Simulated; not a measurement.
# Dielectric response of BN (110) films, part 3 of 6

Wanted: ε of zincblende BN (110) by finite fields on slabs, and the band edges against the vacuum where run.

Plane-wave DFT, PBEsol, built-in PAW (the session's first sound run).

So far, gap on the k-mesh (eV): 2.12 in steps 2, 4, 5, 7 and 8.

## Step 9: Response with the atoms relaxed, 10 atoms, units 5

This step: plane-wave DFT, PBEsol, built-in PAW; response to a field along the normal, atoms relaxed.

The two relaxed runs give the static response.

This step gave:

```
equivalent conductor thickness p/(ε₀AE) : 6.405 Å
```

Local field over the applied field, running mean. From the potentials at -0.05 and 0.05 V/Å; running mean over 1.278 Å, taken twice. Local field over applied field against z:

```csv
z (Å),local field over applied field
4.5,1.000
5.0,0.999
5.5,0.997
6.0,0.991
6.5,0.971
7.0,0.910
7.5,0.765
8.0,0.582
8.5,0.395
9.0,0.228
9.5,0.0718
10.0,0.0216
10.5,0.0621
11.0,0.125
11.5,0.149
12.0,0.132
12.5,0.0793
13.0,0.0218
13.5,0.0517
14.0,0.188
14.5,0.359
15.0,0.538
15.5,0.725
16.0,0.885
16.5,0.962
17.0,0.988
17.5,0.996
18.0,0.999
18.5,1.000
19.0,1.000
```

The induced dipole is that of a conductor 6.40 Å thick.

## Step 10: Relaxing the film, 12 atoms, units 6

This step: plane-wave DFT, PBEsol, built-in PAW.

System of this step: BN (110), 6 units. The cell holds 12 atoms: 6 B and 6 N. Its edges and angles: a = 2.556 Å, b = 3.615 Å, c = 24.390 Å, α = 90.0°, β = 90.0°, γ = 90.0°. It derives from BN (zincblende BN). Vacuum lies along c.

The next thickness, treated alike, so that differences show the interior and the faces cancel.

The input, input.yaml:

```yaml
crystal:
  lattice:
    - [2.55619101, 0.0, 0.0]
    - [0.0, 3.615, 0.0]
    - [0.0, 0.0, 24.390477535]
  atoms:
    - { symbol: B, position: [0.5, 0.5, 0.3689964654] }
    - { symbol: "N", position: [0.0, 0.75, 0.3689964654] }
    - { symbol: B, position: [0.0, 0.0, 0.4213978792] }
    - { symbol: "N", position: [0.5, 0.25, 0.4213978792] }
    - { symbol: B, position: [0.5, 0.5, 0.4737992931] }
    - { symbol: "N", position: [0.0, 0.75, 0.4737992931] }
    - { symbol: B, position: [0.0, 0.0, 0.5262007069] }
    - { symbol: "N", position: [0.5, 0.25, 0.5262007069] }
    - { symbol: B, position: [0.5, 0.5, 0.5786021208] }
    - { symbol: "N", position: [0.0, 0.75, 0.5786021208] }
    - { symbol: B, position: [0.0, 0.0, 0.6310035346] }
    - { symbol: "N", position: [0.5, 0.25, 0.6310035346] }
kpoints:
  mp_grid: { grid: [10, 8, 1] }
hamiltonian:
  xc: pbesol
scf:
  occupations: { method: fixed }
  convergence: { dr2_threshold: 1.0e-09 }
efield:
  axis: 3
  dipole_correction: true
  ramp_position: 0.97
  ramp_width: 0.06
relax:
  f_tol: 0.003
  max_steps: 100
output:
  write_potential: true
  write_density: true
  volumetric_format: npy
```

Started as:

```
> dft run input.yaml --threads 4 --pin off --max-ram 16384MiB --backend cpu --events-out ev --progress --plain --runs-dir out
```

Numbers of over 12 decimals in the logs are rounded to 6 here.

Output:

```text
[...]
Crystal: 12 atoms, lattice volume = 225.383 Å³
Basis set: ecut = 420 eV, 4433 PW (Γ), exchange–correlation on 36×50×360 points (8 copies of the dense FFT grid, shifted against one another)
Bands: 36, of which v1, the nominal top of the filled ones, is band 24 counted from 1 (23 counted from 0)
Symmetry: 2 space group operations
[...]
- { symbol: B, position: [-6.949006877016442e-19, -0.00442586, 0.525497] }
    - { symbol: N, position: [0.5, 0.244503, 0.525945] }
    - { symbol: B, position: [0.5, 0.496639, 0.580654] }
    - { symbol: N, position: [-1.746053369439206e-18, 0.738879, 0.579664] }
    - { symbol: B, position: [7.122913751654485e-18, 0.045366, 0.621545] }
    - { symbol: N, position: [0.5, 0.229038, 0.630302] }
[key lines of the parts left out:]
SCF converged after 7 iterations
Free energy (F): -3199.406600 eV
Fermi energy:    -0.979717 eV
Dipole field:    D = -0.000001 V/Å  (p = -0.000001 e·Å, saw-weighted, corrected)
Work function:   Φ+ = 6.6157 eV   Φ− = 6.6157 eV
```

The job ended after 41 s (4 threads of Arm Neoverse V1, shared host; peak memory 0.58 GiB).

Relaxation path:

```csv
step,energy less that of the first step (eV),largest force component (eV/Å)
1,0.0000,4.8896
2,-1.7077,2.5108
3,-1.9656,0.9566
4,-2.1276,0.2333
5,-2.1393,0.0555
6,-2.1380,0.1954
7,-2.1395,0.0026
```

Relaxation step 6 was tried and not accepted.

Forces are held to the 2 operations that the run works with; a distortion that breaks them can't arise in this run.

The atoms that moved most (Å):

```csv
atom,dx,dy,dz,length
B11,0.000,0.164,-0.231,0.283
B1,0.000,0.164,0.231,0.283
N12,0.000,-0.076,-0.017,0.078
N2,0.000,-0.076,0.017,0.078
B9,0.000,-0.012,0.050,0.051
B3,0.000,-0.012,-0.050,0.051
N10,0.000,-0.040,0.026,0.048
N4,0.000,-0.040,-0.026,0.048
```

The relaxed structure:

```xyz
12
Lattice="2.5562 0.0000 0.0000 0.0000 3.6150 0.0000 0.0000 0.0000 24.3905" Properties=species:S:1:pos:R:3
B     1.2781    1.9715    9.2307
N     0.0000    2.6355    9.0171
B     0.0000   -0.0121   10.2281
N     1.2781    0.8635   10.2522
B     1.2781    1.7915   11.5733
N     0.0000    2.6914   11.5624
B     0.0000   -0.0160   12.8171
N     1.2781    0.8839   12.8281
B     1.2781    1.7954   14.1624
N     0.0000    2.6710   14.1383
B     0.0000    0.1640   15.1598
N     1.2781    0.8280   15.3734
```

The relaxation took 7 steps and lowered the energy by 2.1 eV; the largest force on the free atoms ends at 0.0026 eV/Å.

The gap is 2.36 eV, with the valence edge 6.62 eV and the conduction edge 4.25 eV under the upper vacuum level.

## Step 11: Single point on the relaxed film, 12 atoms, units 6

The next thickness, treated alike, so that differences show the interior and the faces cancel.

The input, input.yaml:

```yaml
crystal:
  lattice:
    - [2.55619101, 0.0, 0.0]
    - [0.0, 3.615, 0.0]
    - [0.0, 0.0, 24.390477535]
  atoms:
    - { symbol: B, position: [0.5, 0.5453662109, 0.3784545308] }
    - { symbol: "N", position: [0.0, 0.7290379154, 0.3696980387] }
    - { symbol: B, position: [0.0, -0.0033605832, 0.4193461518] }
    - { symbol: "N", position: [0.5, 0.23887931, 0.4203360571] }
    - { symbol: B, position: [0.5, 0.4955741446, 0.4745026164] }
    - { symbol: "N", position: [0.0, 0.7445030301, 0.4740549292] }
    - { symbol: B, position: [0.0, -0.0044258584, 0.5254973821] }
    - { symbol: "N", position: [0.5, 0.2445030147, 0.5259450706] }
    - { symbol: B, position: [0.5, 0.4966394187, 0.5806538517] }
    - { symbol: "N", position: [0.0, 0.7388792959, 0.5796639466] }
    - { symbol: B, position: [0.0, 0.0453662057, 0.6215454679] }
    - { symbol: "N", position: [0.5, 0.2290378957, 0.6303019571] }
kpoints:
  mp_grid: { grid: [10, 8, 1] }
hamiltonian:
  xc: pbesol
scf:
  occupations: { method: fixed }
  convergence: { dr2_threshold: 1.0e-09 }
efield:
  axis: 3
  dipole_correction: true
  ramp_position: 0.97
  ramp_width: 0.06
output:
  eigenvalues: true
  write_potential: true
  write_density: true
  volumetric_format: npy
  elf: true
```

Output:

```text
[...]
Crystal: 12 atoms, lattice volume = 225.383 Å³
Basis set: ecut = 420 eV, 4433 PW (Γ)
Bands: 36, of which v1, the nominal top of the filled ones, is band 24 counted from 1 (23 counted from 0)
Symmetry: 2 space group operations
k-points: 30 of 80 (time reversal used)
[...]
k-point 1: bands = [... 20 lower, -2.4562, -1.9252, -1.2566, -1.1937, 3.5890, 4.0811, 4.7408, 5.2944, ... 8 higher]
  k-point 2: bands = [... 20 lower, -2.8810, -2.5826, -1.4905, -1.1206, 3.6953, 3.9541, 4.9875, 5.7971, ... 8 higher]
  k-point 29: bands = [... 20 lower, -3.7715, -3.7715, -1.1880, -1.1880, 3.0163, 3.0163, 7.7082, 7.7082, ... 8 higher]
[key lines of the parts left out:]
SCF converged after 9 iterations
Free energy (F): -3199.406622 eV
Fermi energy:    -0.979655 eV
Dipole field:    D = -0.000009 V/Å  (p = -0.000011 e·Å, saw-weighted, corrected)
Work function:   Φ+ = 6.6157 eV   Φ− = 6.6155 eV
```

Elapsed: 9.9 s, on 4 threads; peak memory 0.62 GiB.

The gap is 2.36 eV, with the valence edge 6.62 eV and the conduction edge 4.25 eV under the upper vacuum level.

## Step 12: Atoms held, 12 atoms, units 6, field 0.05 V/Å

input.yaml, as its differences from that of step 11:

```diff
@@ -24,3 +24,3 @@
   occupations: { method: fixed }
-  convergence: { dr2_threshold: 1.0e-09 }
+  convergence: { dr2_threshold: 1.0e-10 }
 efield:
@@ -30,4 +30,4 @@
   ramp_width: 0.06
+  amplitude: 0.05
 output:
-  eigenvalues: true
   write_potential: true
@@ -35,2 +35 @@
   volumetric_format: npy
-  elf: true
```

Output:

```text
[...]
Crystal: 12 atoms, lattice volume = 225.383 Å³
Basis set: ecut = 420 eV, 4433 PW (Γ)
Bands: 36, of which v1, the nominal top of the filled ones, is band 24 counted from 1 (23 counted from 0)
Symmetry: 2 space group operations
k-points: 30 of 80 (time reversal used)
[...]
k-point 0: bands = [... 20 lower, -2.2970, -1.6608, -1.5058, -0.9787, 3.5156, 4.1067, 4.7170, 5.1219, ... 8 higher]
  k-point 1: bands = [... 20 lower, -2.4563, -1.9250, -1.2639, -1.1865, 3.5882, 4.0790, 4.7342, 5.2844, ... 8 higher]
  k-point 2: bands = [... 20 lower, -2.8809, -2.5823, -1.4922, -1.1191, 3.6923, 3.9560, 4.9840, 5.7801, ... 8 higher]
  k-point 29: bands = [... 20 lower, -3.7834, -3.7595, -1.2166, -1.1596, 2.9862, 3.0463, 7.6979, 7.7183, ... 8 higher]
[key lines of the parts left out:]
SCF converged after 13 iterations
Free energy (F): -3199.407060 eV
Fermi energy:    -0.978731 eV
Dipole field:    D = 0.014047 V/Å  (p = 0.017496 e·Å, saw-weighted, corrected)
```

The job ended after 12 s (4 threads; peak memory 0.6 GiB).

The dipole is 0.0175 e·Å, and the gap on the mesh 2.337 eV.

## Step 13: Single point, 12 atoms, units 6, field -0.05 V/Å

input.yaml, as its differences from that of step 12:

```diff
@@ -30,3 +30,3 @@
   ramp_width: 0.06
-  amplitude: 0.05
+  amplitude: -0.05
 output:
```

Output:

```text
[...]
Crystal: 12 atoms, lattice volume = 225.383 Å³
Basis set: ecut = 420 eV, 4433 PW (Γ)
Bands: 36, of which v1, the nominal top of the filled ones, is band 24 counted from 1 (23 counted from 0)
Symmetry: 2 space group operations
k-points: 30 of 80 (time reversal used)
[...]
k-point 0: bands = [... 20 lower, -2.2970, -1.6608, -1.5058, -0.9787, 3.5156, 4.1067, 4.7169, 5.1218, ... 8 higher]
  k-point 1: bands = [... 20 lower, -2.4563, -1.9250, -1.2639, -1.1865, 3.5882, 4.0790, 4.7341, 5.2843, ... 8 higher]
  k-point 2: bands = [... 20 lower, -2.8809, -2.5823, -1.4922, -1.1191, 3.6923, 3.9560, 4.9840, 5.7800, ... 8 higher]
  k-point 29: bands = [... 20 lower, -3.7834, -3.7595, -1.2166, -1.1596, 2.9862, 3.0463, 7.6979, 7.7183, ... 8 higher]
[key lines of the parts left out:]
SCF converged after 13 iterations
Free energy (F): -3199.407060 eV
Fermi energy:    -0.978731 eV
Dipole field:    D = -0.014046 V/Å  (p = -0.017495 e·Å, saw-weighted, corrected)
```

Run time: 12 s. Hardware: 4 threads; peak memory 0.6 GiB; 45 s of CPU time.

The dipole is -0.0175 e·Å, and the gap on the mesh 2.337 eV.

## Step 14: Response with the atoms held, 12 atoms, units 6

This step: plane-wave DFT, PBEsol, built-in PAW; response to a field along the normal, atoms held.

Local field over the applied field, running mean. From the potentials at -0.05 and 0.05 V/Å; running mean over 1.278 Å, taken twice. The local field over applied field by z:

```csv
z (Å),local field over applied field
4.5,1.000
5.0,0.999
5.5,0.997
6.0,0.991
6.5,0.972
7.0,0.919
7.5,0.805
8.0,0.624
8.5,0.415
9.0,0.251
9.5,0.173
10.0,0.167
10.5,0.182
11.0,0.190
11.5,0.189
12.0,0.186
12.5,0.187
13.0,0.190
13.5,0.189
14.0,0.179
14.5,0.165
15.0,0.183
15.5,0.280
16.0,0.459
16.5,0.668
17.0,0.836
17.5,0.935
18.0,0.978
18.5,0.993
19.0,0.998
19.5,0.999
20.0,1.000
```

The induced dipole is that of a conductor 6.85 Å thick.

## Step 15: Relaxation, 16 atoms, units 8

This step: plane-wave DFT, PBEsol, built-in PAW.

System of this step: BN (110), 8 units. The cell holds 16 atoms: 8 B and 8 N. Cell: a = 2.556 Å, b = 3.615 Å, c = 26.947 Å, α = 90.0°, β = 90.0°, γ = 90.0°. It derives from BN (zincblende BN). Vacuum lies along c.

The next thickness, treated alike, so that differences show the interior and the faces cancel.

The input, input.yaml:

```yaml
crystal:
  lattice:
    - [2.55619101, 0.0, 0.0]
    - [0.0, 3.615, 0.0]
    - [0.0, 0.0, 26.946668549]
  atoms:
    - { symbol: B, position: [0.5, 0.5, 0.3339930494] }
    - { symbol: "N", position: [0.0, 0.75, 0.3339930494] }
    - { symbol: B, position: [0.0, 0.0, 0.3814236067] }
    - { symbol: "N", position: [0.5, 0.25, 0.3814236067] }
    - { symbol: B, position: [0.5, 0.5, 0.428854164] }
    - { symbol: "N", position: [0.0, 0.75, 0.428854164] }
    - { symbol: B, position: [0.0, 0.0, 0.4762847213] }
    - { symbol: "N", position: [0.5, 0.25, 0.4762847213] }
    - { symbol: B, position: [0.5, 0.5, 0.5237152787] }
    - { symbol: "N", position: [0.0, 0.75, 0.5237152787] }
    - { symbol: B, position: [0.0, 0.0, 0.571145836] }
    - { symbol: "N", position: [0.5, 0.25, 0.571145836] }
    - { symbol: B, position: [0.5, 0.5, 0.6185763933] }
    - { symbol: "N", position: [0.0, 0.75, 0.6185763933] }
    - { symbol: B, position: [0.0, 0.0, 0.6660069506] }
    - { symbol: "N", position: [0.5, 0.25, 0.6660069506] }
kpoints:
  mp_grid: { grid: [10, 8, 1] }
hamiltonian:
  xc: pbesol
scf:
  occupations: { method: fixed }
  convergence: { dr2_threshold: 1.0e-09 }
efield:
  axis: 3
  dipole_correction: true
  ramp_position: 0.97
  ramp_width: 0.06
relax:
  f_tol: 0.003
  max_steps: 100
output:
  write_potential: true
  write_density: true
  volumetric_format: npy
```

Output:

```text
[...]
Crystal: 16 atoms, lattice volume = 249.004 Å³
Basis set: ecut = 420 eV, 4891 PW (Γ), exchange–correlation on 36×50×384 points (8 copies of the dense FFT grid, shifted against one another)
Bands: 48, of which v1, the nominal top of the filled ones, is band 32 counted from 1 (31 counted from 0)
Symmetry: 2 space group operations
[...]
- { symbol: B, position: [-1.1837754474648541e-18, -0.00262298, 0.570486] }
    - { symbol: N, position: [0.5, 0.246422, 0.570838] }
    - { symbol: B, position: [0.5, 0.497920, 0.620220] }
    - { symbol: N, position: [-5.9149956687101945e-19, 0.740439, 0.619354] }
    - { symbol: B, position: [-2.7768273963994726e-18, 0.046912, 0.657341] }
    - { symbol: N, position: [0.5, 0.230545, 0.665266] }
[key lines of the parts left out:]
SCF converged after 7 iterations
Free energy (F): -4267.069597 eV
Fermi energy:    0.154128 eV
Dipole field:    D = 0.000000 V/Å  (p = 0.000000 e·Å, saw-weighted, corrected)
Work function:   Φ+ = 6.6741 eV   Φ− = 6.6741 eV
```

It took 67 s on 4 threads; peak memory 0.74 GiB.

Relaxation path:

```csv
step,energy less that of the first step (eV),largest force component (eV/Å)
1,0.0000,4.8986
2,-1.7023,2.4853
3,-1.8515,1.1320
4,-2.1177,0.3453
5,-2.1348,0.0337
6,-2.1333,0.1383
7,-2.1350,0.0020
```

Relaxation step 6 was tried and not accepted.

Forces are held to the 2 operations that the run works with; a distortion that breaks them can't arise in this run.

The atoms that moved most (Å):

```csv
atom,dx,dy,dz,length
B15,0.000,0.170,-0.234,0.289
B1,0.000,0.170,0.234,0.289
N16,0.000,-0.070,-0.020,0.073
N2,0.000,-0.070,0.020,0.073
B3,0.000,-0.008,-0.044,0.045
B13,0.000,-0.008,0.044,0.045
N14,0.000,-0.035,0.021,0.040
N4,0.000,-0.035,-0.021,0.040
```

Final coordinates:

```xyz
16
Lattice="2.5562 0.0000 0.0000 0.0000 3.6150 0.0000 0.0000 0.0000 26.9467" Properties=species:S:1:pos:R:3
B     1.2781    1.9771    9.2335
N     0.0000    2.6409    9.0200
B     0.0000   -0.0075   10.2338
N     1.2781    0.8692   10.2572
B     1.2781    1.7980   11.5740
N     0.0000    2.6983   11.5645
B     0.0000   -0.0171   12.8329
N     1.2781    0.8861   12.8333
B     1.2781    1.7904   14.1138
N     0.0000    2.6936   14.1133
B     0.0000   -0.0095   15.3727
N     1.2781    0.8908   15.3822
B     1.2781    1.8000   16.7129
N     0.0000    2.6767   16.6895
B     0.0000    0.1696   17.7131
N     1.2781    0.8334   17.9267
```

The relaxation took 7 steps and lowered the energy by 2.1 eV; the largest force on the free atoms ends at 0.0020 eV/Å.

The gap is 2.40 eV, with the valence edge 6.67 eV and the conduction edge 4.28 eV under the upper vacuum level.

## Step 16: Single point on the relaxed film, 16 atoms, units 8

The next thickness, treated alike, so that differences show the interior and the faces cancel.

The input, input.yaml:

```yaml
crystal:
  lattice:
    - [2.55619101, 0.0, 0.0]
    - [0.0, 3.615, 0.0]
    - [0.0, 0.0, 26.946668549]
  atoms:
    - { symbol: B, position: [0.5, 0.5469121046, 0.3426591047] }
    - { symbol: "N", position: [0.0, 0.7305453439, 0.3347335538] }
    - { symbol: B, position: [0.0, -0.0020797158, 0.3797802487] }
    - { symbol: "N", position: [0.5, 0.2404387897, 0.3806463325] }
    - { symbol: B, position: [0.5, 0.4973770153, 0.4295137362] }
    - { symbol: "N", position: [0.0, 0.7464216227, 0.4291619674] }
    - { symbol: B, position: [0.0, -0.004729615, 0.4762333868] }
    - { symbol: "N", position: [0.5, 0.2451144543, 0.4762494229] }
    - { symbol: B, position: [0.5, 0.4952703871, 0.5237666123] }
    - { symbol: "N", position: [0.0, 0.7451144586, 0.5237505763] }
    - { symbol: B, position: [0.0, -0.0026229833, 0.5704862626] }
    - { symbol: "N", position: [0.5, 0.2464216182, 0.5708380325] }
    - { symbol: B, position: [0.5, 0.4979202823, 0.6202197513] }
    - { symbol: "N", position: [0.0, 0.7404387876, 0.6193536703] }
    - { symbol: B, position: [0.0, 0.0469121153, 0.6573408957] }
    - { symbol: "N", position: [0.5, 0.2305453346, 0.6652664462] }
kpoints:
  mp_grid: { grid: [10, 8, 1] }
hamiltonian:
  xc: pbesol
scf:
  occupations: { method: fixed }
  convergence: { dr2_threshold: 1.0e-09 }
efield:
  axis: 3
  dipole_correction: true
  ramp_position: 0.97
  ramp_width: 0.06
output:
  eigenvalues: true
  write_potential: true
  write_density: true
  volumetric_format: npy
```

Output:

```text
[...]
Crystal: 16 atoms, lattice volume = 249.004 Å³
Basis set: ecut = 420 eV, 4891 PW (Γ)
Bands: 48, of which v1, the nominal top of the filled ones, is band 32 counted from 1 (31 counted from 0)
Symmetry: 2 space group operations
k-points: 30 of 80 (time reversal used)
[...]
k-point 1: bands = [... 28 lower, -0.9445, -0.6411, -0.0345, 0.0580, 4.6373, 5.1917, 5.7431, 6.1503, ... 12 higher]
  k-point 2: bands = [... 28 lower, -1.4319, -1.3537, -0.1799, -0.0020, 4.8335, 5.0880, 5.9120, 6.6327, ... 12 higher]
  k-point 29: bands = [... 28 lower, -2.4235, -2.4235, 0.0124, 0.0124, 4.1886, 4.1886, 8.8433, 8.8433, ... 12 higher]
[key lines of the parts left out:]
SCF converged after 9 iterations
Free energy (F): -4267.069607 eV
Fermi energy:    0.154192 eV
Dipole field:    D = -0.000003 V/Å  (p = -0.000004 e·Å, saw-weighted, corrected)
Work function:   Φ+ = 6.6741 eV   Φ− = 6.6740 eV
```

Wall time 16 s (4 threads); peak memory 0.8 GiB.

The gap is 2.40 eV, with the valence edge 6.67 eV and the conduction edge 4.28 eV under the upper vacuum level.

## Step 17: Single point, 16 atoms, units 8, field 0.05 V/Å

input.yaml, as its differences from that of step 16:

```diff
@@ -28,3 +28,3 @@
   occupations: { method: fixed }
-  convergence: { dr2_threshold: 1.0e-09 }
+  convergence: { dr2_threshold: 1.0e-10 }
 efield:
@@ -34,4 +34,4 @@
   ramp_width: 0.06
+  amplitude: 0.05
 output:
-  eigenvalues: true
   write_potential: true
```

Output:

```text
[...]
Crystal: 16 atoms, lattice volume = 249.004 Å³
Basis set: ecut = 420 eV, 4891 PW (Γ)
Bands: 48, of which v1, the nominal top of the filled ones, is band 32 counted from 1 (31 counted from 0)
Symmetry: 2 space group operations
k-points: 30 of 80 (time reversal used)
[...]
k-point 0: bands = [... 28 lower, -0.7385, -0.3522, -0.0823, 0.1591, 4.5252, 5.2162, 5.7336, 6.0015, ... 12 higher]
  k-point 1: bands = [... 28 lower, -0.9446, -0.6403, -0.0460, 0.0696, 4.6357, 5.1902, 5.7356, 6.1500, ... 12 higher]
  k-point 2: bands = [... 28 lower, -1.4317, -1.3520, -0.1875, 0.0056, 4.8277, 5.0925, 5.9094, 6.6269, ... 12 higher]
  k-point 29: bands = [... 28 lower, -2.4392, -2.4069, -0.0303, 0.0550, 4.1442, 4.2329, 8.8214, 8.8647, ... 12 higher]
[key lines of the parts left out:]
SCF converged after 13 iterations
Free energy (F): -4267.070171 eV
Fermi energy:    0.159064 eV
Dipole field:    D = 0.016374 V/Å  (p = 0.022533 e·Å, saw-weighted, corrected)
```

Elapsed: 19 s, on 4 threads; peak memory 0.78 GiB; 76 s of CPU time.

The dipole is 0.0225 e·Å, and the gap on the mesh 2.351 eV.

(Part 3 of 6 ends here.)

[Logs are printed without paths, hosts, clocks, repeated set-up lines and the standing remarks that a program may print on its own settings, such as how far it seeks lower states.]

[Hosts, paths, dates, database ids (printed as entryN), source tags and the programs' standing remarks are cut or masked in the printed files.]

[Maps of the electrostatic potential energy from the program leave out the sawtooth potential of an applied field or a dipole correction, so their vacuum need not be flat; planar profiles and work functions include it.]
